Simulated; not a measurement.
# Screened interactions in PtF2 (1T sheet)

Aim: U, U′ and J for the Pt eg shell of PtF2 (1T sheet).

Program: an electronic-structure code. Level of theory: non-magnetic PBEsol, then constrained RPA, plane waves, PAW. Results are calculated unless marked as measured.

### 1. The structure

The cell holds 3 atoms: 1 Pt and 2 F. Cell: a = 3.574 Å, b = 3.574 Å, c = 29.052 Å, α = 90.0°, β = 90.0°, γ = 120.0°. Vacuum lies along c.

The structure was relaxed with PBEsol. The structure was generated from a model, not taken from a measurement. The runs that relaxed it are not among those shown. The program's search for lower electronic states was switched off, so nothing shows that the state found is the lowest. Spin-orbit coupling is left out unless a step names it. The default PAW set here is soft_2. Its files were made with PBE. The Coulomb interaction is cut off across the vacuum.

### 2. PBEsol bands and orbital weights

This step: DFT, PBEsol, plane waves, PAW.

The input, input.yaml:

```yaml
crystal:
  lattice:
    - [0.0, 2.52714555, 2.52714555]
    - [2.52714555, -2.52714555, 0.0]
    - [16.77315334, 16.77315334, -16.77315334]
  atoms:
    - { symbol: Pt, position: [0.0, 0.0, 0.3205632404] }
    - { symbol: F, position: [0.3333333333, 0.6666666667, 0.3450912106] }
    - { symbol: F, position: [0.6666666667, 0.3333333333, 0.2960352702] }
  periodic: [true, true, false]
kpoints:
  mp_grid: { grid: [12, 12, 1] }
  band_path:
    path:
      - [0.0, 0.0, 0.0]
      - [0.5, 0.0, 0.0]
      - [0.33333333, 0.33333333, 0.0]
      - [0.0, 0.0, 0.0]
    npoints: 10
hamiltonian:
  xc: pbesol
scf:
  occupations: { method: gaussian, width: 0.08 }
  n_extra_bands: 19
  max_iter: 150
  lower_state_search: "off"
output:
  eigenvalues: true
  forces: true
  stress: true
  fatbands: true
  write_density: true
  write_potential: true
  elf: true
  volumetric_format: npy
```

Command:

```
$ dft run input.yaml --threads 4 --pin off --max-ram 14745MiB --backend cpu --events-out ev --progress --plain --runs-dir out
```

Numbers of over 12 decimals in the logs are rounded to 6 here.

Output:

```text
scf.n_extra_bands = 19 over 16 filled bands (N_el = 32.0): the run solves 35 bands
Engine: dft, aarch64-unknown-linux-gnu
Pseudopotentials: kind: paw
Pseudopotential: Pt, paw, valence charge 18, recommended cutoff 420 eV (normal), Pt.paw
Pseudopotential: F, paw, valence charge 7, recommended cutoff 420 eV (normal), F.paw
Functional definition: PBEsol
  exchange = pbesol_x
  correlation = pbesol_c
Crystal: 3 atoms, lattice volume = 321.363 Å³
Basis set: ecut = 420 eV, 6175 PW (Γ), exchange–correlation on 48×48×400 points (8 copies of the dense FFT grid, shifted against one another)
Bands: 35, of which v1, the nominal top of the filled ones, is band 16 counted from 1 (15 counted from 0)
Symmetry: 12 space group operations
Space group: P-3m1 (ITA 164), of the structure as read, at distance tolerance 6.8e-5 Å
k-points: 19 of 144
Non-local potential: Pt, projectors of the file, l = 0: 3, l = 1: 2, l = 2: 2, l = 3: 1
Non-local potential: F, projectors of the file, l = 0: 2, l = 1: 2, l = 2: 1
PAW form: soft (Blöchl's): semilocal exchange-correlation on the pseudo side does not see the compensation charge
PAW frozen core: Pt, regenerated for the run's functional, and the local potential with it (the file was generated under x = pbe(κ = 0.804, μ = 0.219515), c = pbe(β = 0.066725))
PAW frozen core: F, regenerated for the run's functional, and the local potential with it (the file was generated under x = pbe(κ = 0.804, μ = 0.219515), c = pbe(β = 0.066725))
PAW one-centre angular grid: Pt, 590 points (default); XC on 64 Gauss nodes
PAW one-centre angular grid: F, 110 points (default); XC on 64 Gauss nodes
Initial density: superposition of atomic densities (neutral atoms: chi_scale 0, normalization atom), corrected by the library's trained network
Initial wavefunctions: pseudopotential atomic-orbital guess
Functional: x = pbesol(κ = 0.804, μ = 0.123457), c = pbesol(β = 0.046)
SCF iter   1: F=—  HF=-13980.502159 eV  |F-HF|=—  |Δ(HF+E_count)|=         —  Δρ=7.49e-3  dr2=1.31e-1  ethr=1.77e-3  ⟨swp⟩=8.0  Hψ=3922  notcnv=0  defer=166
preconditioner: auto → LDOS  [metal: Δε(μ)=0.021 eV  Ē_g=17.069 eV  σ=0.080 eV  W_gap=0.15  n_scr=16 (ndim 8)  ℏωp=10.1 eV  f_vac=0.847  D(μ)=2.66/eV (n_scr^D=10)  β→1.0]
SCF iter   2: F=—  HF=-13980.484717 eV  |F-HF|=—  |Δ(HF+E_count)|=   1.74e-2  Δρ=3.61e-3  dr2=4.06e-2  ethr=4.09e-4  ⟨swp⟩=3.7  Hψ=1377  notcnv=0  defer=221
SCF iter   3: F=—  HF=-13980.478485 eV  |F-HF|=—  |Δ(HF+E_count)|=   6.23e-3  Δρ=2.63e-3  dr2=1.79e-2  ethr=1.27e-4  ⟨swp⟩=2.8  Hψ=956  notcnv=0  defer=221
SCF iter   4: F=—  HF=-13980.477738 eV  |F-HF|=—  |Δ(HF+E_count)|=   7.47e-4  Δρ=1.21e-3  dr2=4.50e-3  ethr=5.58e-5  ⟨swp⟩=2.8  Hψ=753  notcnv=0  defer=221
SCF iter   5: F=—  HF=-13980.476983 eV  |F-HF|=—  |Δ(HF+E_count)|=   7.55e-4  Δρ=1.80e-4  dr2=1.12e-4  ethr=1.41e-5  ⟨swp⟩=2.6  Hψ=839  notcnv=0  defer=221
SCF iter   6: F=—  HF=-13980.476974 eV  |F-HF|=—  |Δ(HF+E_count)|=   9.02e-6  Δρ=4.18e-5  dr2=5.83e-6  ethr=3.49e-7  ⟨swp⟩=2.8  Hψ=858  notcnv=0  defer=221
SCF iter   7: F=—  HF=-13980.476935 eV  |F-HF|=—  |Δ(HF+E_count)|=   3.86e-5  Δρ=6.66e-6  dr2=1.05e-7  ethr=3.13e-10  ⟨swp⟩=35.8  Hψ=9656  notcnv=0
SCF iter   8: F=-13980.476935 eV  HF=-13980.476935 eV  |F-HF|=1.21e-8  |Δ(HF+E_count)|=   6.35e-8  Δρ=1.15e-6  dr2=4.38e-9  ethr=3.13e-10  ⟨swp⟩=18.9  Hψ=5090  notcnv=0
SCF 1 converged in 8 iterations: F = -13980.476935 eV  dr2 = 4.38e-9
  greatest PAW one-centre occupation: 1.000 electrons in one spin orbital (limit 2), on the Pt atom at site 0 (counted from 0), in its partial waves of l = 0
NSCF: frozen V_eff on 31 k-points
WARN: The output density's exchange-correlation potential varies sharply where the density is thin. Do not read a vacuum level from v_tot or v_xc, or from such a field of the output density. On a cell that repeats whose density bears no net charge and no dipole along the vacuum's axis use v_es (v_loc + v_h of the components); under efield.dipole_correction with no amplitude use v_es + v_field, which holds any externa [...]
SCF converged after 8 iterations
Free energy (F): -13980.476935 eV
Harris-Foulkes:  -13980.476935 eV  (|F-HF|=1.21e-8)
Internal energy: -13980.468880 eV  (E = F + TS)
E sigma→0 (E₀):  -13980.472907 eV
Entropy (-TS):   -0.008055 eV (-2.685 meV/atom)
Fermi energy:    -5.527505 eV
--- Per-component energies (eV) ---
  E_band       = -873.429369
  E_kinetic    = 1044.640892
  E_local      = -57630.345139  (includes V_loc(G=0)·N_el)
  E_nonlocal   = 354.666381
  E_hartree    = 28138.558172
  E_xc         = -412.325721
  E_vxc        = -498.228925  (∫ρ·V_xc dr)
  E_paw        = -9703.163567  (= ΣΔE_a)
  E_vpaw       = -421.287096  (= ΣTr[D̂ρ^β])
  E_aug_tail   = 0.004002  (compensation charges beyond the density's cutoff)
  E_ewald      = 24227.124234
  E_core_change = 0.371866  (= ΣΔE_core)
  E_smearing   = -0.008055  (= −TS)
  E_closure    = -0.000000  (closes the sum)
  Σ components = -13980.476935   (vs F -13980.476935, Δ=0.00e0)
--- Forces (eV/Å), atoms counted from 1 ---
  atom   1  Pt     0.00000000     0.00000000    -0.00000000
  atom   2  F      0.01343214     0.01343214    -0.01343214
  atom   3  F     -0.01343214    -0.01343214     0.01343214
  max |Σ_I F_I| component: 1.91e-17 eV/Å
--- 2D stress c σ (N/m, compression-positive) ---
        0.023659      -0.011830       0.011830
       -0.011830       0.023659       0.011830
        0.011830       0.011830       0.023659
  P = ½ c Tr σ = 0.0355 N/m
--- Band table (eV; the first three rows and the last of 19) ---
  k-point 0: bands = [... 12 lower, -7.6026, -7.6026, -6.7091, -4.6253, -4.6253, -4.1131, -1.1917 (-1.1917°), -0.0283 (-0.0585°?), ... 15 higher]
  k-point 1: bands = [... 12 lower, -7.5634, -7.5398, -6.7149, -4.7731, -4.6812, -3.9397, -1.0767 (-1.0767°), 0.0785 (0.0490°), ... 15 higher]
  k-point 2: bands = [... 12 lower, -7.4753, -7.4060, -6.7682, -5.1647, -4.8227, -3.4301, -0.7557 (-0.7557°), 0.3973 (0.3701°), ... 15 higher]
  k-point 18: bands = [... 12 lower, -7.3067, -7.1420, -7.1420, -6.1962, -6.1962, -0.2201, 2.1238, 3.2660 (3.2661°), ... 15 higher]
  ° read free of the cell's end (the report's vacuum.weakly_bound_levels)
  °? not known for the slab's own: over its row's bound_up_to_ev there, or no deeper under its free states than its continued_xc_part_ev in size
```

The job ended after 7.1 s (4 threads of Arm Neoverse V2, shared host; peak memory 0.68 GiB).

Electronic bands along the path, in eV, zero at the Fermi level:

```
  point  band 13  band 14  band 15  band 16  band 17  band 18  band 19  band 20
      Γ    -2.08    -2.08    -1.18     0.90     0.90     1.41     4.34     5.50
halfway    -1.88    -1.77    -1.36    -0.15     0.54     2.86     5.26     6.45
      M    -1.97    -1.93    -1.51    -1.04     0.37     5.00     7.00     7.19
halfway    -1.87    -1.83    -1.43    -1.05    -0.02     5.12     7.25     7.70
      K    -1.78    -1.61    -1.61    -0.67    -0.67     5.31     7.65     8.79
halfway    -1.94    -1.61    -1.42    -0.29     0.30     3.28     5.55     6.75
      Γ    -2.08    -2.08    -1.18     0.90     0.90     1.41     4.34     5.50
```

Of the projections kept (Pt 5d, F 2p), the largest for each band there; the rest of the weight can lie on other orbitals:

```
point     band 13     band 14     band 15     band 16     band 17     band 18    band 19  band 20
    Γ  Pt 5d 0.99  Pt 5d 0.99  Pt 5d 0.68  Pt 5d 0.66  Pt 5d 0.66  Pt 5d 0.13  F 2p 0.01        -
    M  Pt 5d 0.97  Pt 5d 1.00  Pt 5d 0.89  Pt 5d 0.76  Pt 5d 0.69   F 2p 0.19          -        -
    K  Pt 5d 0.95  Pt 5d 0.86  Pt 5d 0.86  Pt 5d 0.79  Pt 5d 0.79   F 2p 0.18          -        -
    Γ  Pt 5d 0.99  Pt 5d 0.99  Pt 5d 0.68  Pt 5d 0.66  Pt 5d 0.66  Pt 5d 0.13  F 2p 0.01        -
```

Valence density in the ca plane at fractional y = 0.333, with atoms of F within 0.2 Å of it. It is the smooth field of the valence electrons, not physical close to the nuclei.

Ten steps, logarithmic in the rise over the least value, from '0' (0 e/Å³) to '9' (12 e/Å³), each cell a mean:
```
00000000000000000001233221000000000000000000
00000000000000000013676310000000000000000000
00000000000000000014898520000000000000000000
00000000000000000014798410000000000000000000
00000000000000000002454311000000000000000000
00000000000000000000122222100000000000000000
00000000000000000000123332210000000000000000
00000000000000000000123333210000000000000000
00000000000000000000122332100000000000000000
```
Columns run along c (16.0 Å, from fractional 0.03 to 0.58 of the cell), rows up along a (3.6 Å). Atoms in or near the plane, at fractional coordinates: F at (0.30, 0.67).

Electrostatic potential energy in the ca plane at fractional y = 0.333, with atoms of F within 0.2 Å of it. With pseudopotentials it is smooth inside the atoms' cores, unlike the true potential.

Values in eV, 5 rows by 16 columns, each cell a mean:
```
  0   0   0   0   0   0   0  -6  -6  -2   0   0   0   0   0   0
  0   0   0   0   0   0   0 -13  -9  -1   0   0   0   0   0   0
  0   0   0   0   0   0   0  -7  -7  -2   0   0   0   0   0   0
  0   0   0   0   0   0   0  -3 -10  -4   0   0   0   0   0   0
  0   0   0   0   0   0   0  -3 -11  -4   0   0   0   0   0   0
```
Columns run along c (16.0 Å, from fractional 0.03 to 0.58 of the cell; values clipped at the 3rd and 97th percentile), rows up along a (3.6 Å). Atoms in or near the plane, at fractional coordinates: F at (0.30, 0.67).

### 3. Constrained RPA: Pt eg, bands v1 to c1, 6×6×1 mesh, medium accuracy

Constrained RPA screens the interaction with every transition except those inside the target bands, which a later many-body model would treat itself.

This step: constrained RPA on PBEsol, plane waves, PAW.

input.yaml, the sections that differ from step 2:

```yaml
kpoints:
  mp_grid: { grid: [12, 12, 1] }
output:
  crpa:
    kmesh: [6, 6, 1]
    target_bands: [v1, c1]
    projections: [{ species: Pt, l: d, shell: 5, orbitals: [dz2, dx2-y2] }]
  local_orbitals:
    kmesh: [12, 12, 1]
    orbitals: [{ species: Pt, l: d, shell: 5, orbitals: [dz2, dx2-y2] }]
    window: { bands: [v1, c1] }
    seedname: lo
# crystal, hamiltonian, scf: as in step 2
```

Output:

```text
[...]
Crystal: 3 atoms, lattice volume = 321.363 Å³
Basis set: ecut = 420 eV, 6175 PW (Γ)
Bands: 35, of which v1, the nominal top of the filled ones, is band 16 counted from 1 (15 counted from 0)
Symmetry: 12 space group operations
[...]
k-points: 19 of 144
[...]
SCF iter   1: F=—  HF=-13980.502151 eV  |F-HF|=—  |Δ(HF+E_count)|=         —  Δρ=7.49e-3  dr2=1.31e-1  ethr=1.77e-3  ⟨swp⟩=8.0  Hψ=3920  notcnv=0  defer=165
[...]
SCF iter   7: F=-13980.476994 eV  HF=-13980.476994 eV  |F-HF|=4.68e-8  |Δ(HF+E_count)|=   1.44e-6  Δρ=6.17e-6  dr2=9.34e-8  ethr=3.13e-10  ⟨swp⟩=26.4  Hψ=7138  notcnv=0
SCF 1 converged in 7 iterations: F = -13980.476994 eV  dr2 = 9.34e-8
[...]
NSCF: frozen V_eff on 22 k-points
[...]
cRPA screening: q 1/36
cRPA screening: q 2/36
cRPA screening: q 8/36 (q-point 3)
cRPA screening: q 14/36 (q-point 4)
cRPA screening: q 17/36 (q-point 8)
cRPA screening: q 23/36 (q-point 9)
cRPA screening: q 35/36 (q-point 15)
SCF converged after 7 iterations
Free energy (F): -13980.476994 eV
[...]
Internal energy: -13980.468938 eV  (E = F + TS)
E sigma→0 (E₀):  -13980.472966 eV
Entropy (-TS):   -0.008056 eV (-2.685 meV/atom)
Fermi energy:    -5.527404 eV
[...]
--- Band table (eV; the first three rows and the last of 19) ---
  k-point 0: bands = [... 12 lower, -7.6025, -7.6025, -6.7090, -4.6252, -4.6252, -4.1131, -1.1910, -0.0416, ... 15 higher]
  k-point 1: bands = [... 12 lower, -7.5633, -7.5397, -6.7147, -4.7730, -4.6811, -3.9397, -1.0759, 0.0653, ... 15 higher]
  k-point 2: bands = [... 12 lower, -7.4751, -7.4059, -6.7681, -5.1646, -4.8227, -3.4301, -0.7550, 0.3846, ... 15 higher]
  k-point 18: bands = [... 12 lower, -7.3065, -7.1419, -7.1419, -6.1961, -6.1961, -0.2200, 2.1244, 3.2651, ... 15 higher]
  the weakly bound empty levels are not read free of the cell's end (no_gap_told)
--- cRPA (band scheme, projected local orbitals): target bands 16..17 (1-based), 2 Wannier function(s), 6×6×1 mesh, 34 bands' worth read of 39 solved, ecut_chi 136.0 eV, v(q+G=0) probe_charge, pair densities all_electron ---
  bands read: the sum over 34 bands ends inside a degenerate multiplet in 2 slots, whose members it reads at an even weight; the widest, k=14: bands 34 to 35 (counted from 1) at 1/2 each
  χ-basis size per q: N_G = 1142..1190
  window electrons = 2.0000, filled by tetrahedron_uncorrected; constrained ε̄⁻¹(q = 0, 0) head = 0.788362; min gauge Gram eig = 0.2786
  Kanamori averages over each shell's own Wannier functions (sites counted from 0, functions from 1):
    Site 0, 5D, 2 of 5 d orbitals (Wannier functions 1, 2; wannier90's mr 1, 4):
      screened: U = 4.5447 eV, U' = 3.8864 eV, J = 0.3291 eV
      screened, to within: U = 1.1e-2 eV, U' = 1.1e-2 eV, J = 5.0e-4 eV
      bare: V = 12.3245 eV, V' = 11.2563 eV, J = 0.5341 eV
  Hermiticity witness max|P − P†| over intra, direct and exchange elements: 4.67e-17 eV (screened), 1.38e-17 eV (bare)
  Reality witness max|Im| over intra, direct and exchange elements: 2.82e-17 eV (screened), 6.26e-17 eV (bare)
```

The job ended after 71 s (4 threads; peak memory 1.6 GiB).

Numbers from this step:

- U: 4.545 eV
- U prime (inter-orbital): 3.886 eV
- J: 0.3291 eV
- bare V: 12.32 eV
- bare J: 0.5341 eV
- stated bound on U: 0.01007 eV
- U over bare V: 0.3688
- electrons in the window: 2.000
- head of the constrained inverse dielectric matrix: 0.7884
- least eigenvalue of the projection's overlap: 0.2786
- target functions: 2
- bands in the sums: 34
- r.m.s. miss of the model bands: 2.55e-4 eV
- width of the target bands: 1.961 eV
- weight of the projected orbitals in the window: 0.7238

On the Pt eg shell, screening brings the on-site interaction from 12.3 eV down to U = 4.54 eV.

Kanamori averages over each shell's functions. Crpa shells, by row:

```
site  element  shell  orbitals  U (eV)  U' (eV)  J (eV)  bare V (eV)  bare V' (eV)  bare J (eV)  bound on U (eV)
   1       Pt     5D         2   4.545    3.886  0.3291        12.32         11.26       0.5341          0.01007
```

Density-density elements U_iijj, eV. U matrix, by row:

```
   orbital  Pt1 dz2  Pt1 dx2-y2
   Pt1 dz2    4.545       3.886
Pt1 dx2-y2    3.886       4.545
```

Exchange elements U_ijji, eV. J matrix, by row:

```
   orbital  Pt1 dz2  Pt1 dx2-y2
   Pt1 dz2        -       0.329
Pt1 dx2-y2    0.329           -
```

Projected local orbitals of the target window. Electronic bands along the path, in eV, zero at the Fermi level; # counts the bands kept:

```
  point     #1     #2
      Γ   0.90   0.90
halfway  -0.15   0.54
      M  -1.04   0.37
halfway  -1.05  -0.02
      K  -0.67  -0.67
halfway  -0.29   0.30
      Γ   0.90   0.90
```

The same for Kohn-Sham, solved directly:

```
point     #1     #2
    Γ   0.90   0.90
    M  -1.04   0.37
    K  -0.67  -0.67
    Γ   0.90   0.90
```

The first set of electronic bands as a text plot (rows in eV):

```
    0.9 |*****                                               ****
    0.8 |                                                  **
    0.7 |   ****
    0.6 |       **                                       ****
    0.5 |         **
    0.5 |     **    ****                              ***
    0.4 |               *******                          **
    0.3 |                      *                    **
    0.2 |                       **
    0.1 |       **                *               **
    0.0 |                                             ***
    0.0 |                          *
   -0.1 |         **                *          ***
   -0.2 |
   -0.3 |                            *       **     **
   -0.4 |
   -0.4 |           **                **   **
   -0.5 |                               *         **
   -0.6 |
   -0.7 |             **                 **
   -0.8 |                               *      ***
   -0.9 |                             **   ****
   -0.9 |               **           *
   -1.0 |                 ***********
         Γ                   M           K                      Γ
```

Onsite levels, by row:

```
   orbital  level less Fermi level (eV)
   Pt1 dz2                      -0.1234
Pt1 dx2-y2                      -0.1234
```

Largest distinct elements between sites. Hoppings, by row:

```
      from          to     cell  distance (Å)   t (eV)
Pt1 dx2-y2  Pt1 dx2-y2   0 -1 0         3.574   0.3384
   Pt1 dz2     Pt1 dz2   -1 0 0         3.574   0.2514
Pt1 dx2-y2     Pt1 dz2    1 1 0         3.574  -0.1507
Pt1 dx2-y2  Pt1 dx2-y2    1 1 0         3.574   0.0774
Pt1 dx2-y2  Pt1 dx2-y2    0 2 0         7.148   0.0174
   Pt1 dz2     Pt1 dz2  -2 -1 0          6.19  -0.0166
   Pt1 dz2     Pt1 dz2   -2 0 0         7.148   0.0163
Pt1 dx2-y2  Pt1 dx2-y2  -2 -2 0         7.148   0.0139
   Pt1 dz2     Pt1 dz2   0 -2 0         7.148   0.0127
Pt1 dx2-y2  Pt1 dx2-y2   1 -1 0          6.19  -0.0113
   Pt1 dz2     Pt1 dz2    0 1 0         3.574  -0.0096
Pt1 dx2-y2     Pt1 dz2   -1 1 0          6.19  -0.0092
```

(Continued in part 2 of 2.)

[Paths, hosts, dates, memory and timing lines, banners, echoed tables and standing remarks are left out of the program output.]

[Logs are printed without paths, hosts, clocks, repeated set-up lines and the standing remarks that a program may print on its own settings, such as how far it seeks lower states.]

[Runs of the session that timed out or met a known fault of the program may be left out.]

[Hosts, paths, dates, database ids (printed as entryN), source tags and the programs' standing remarks are cut or masked in the printed files.]
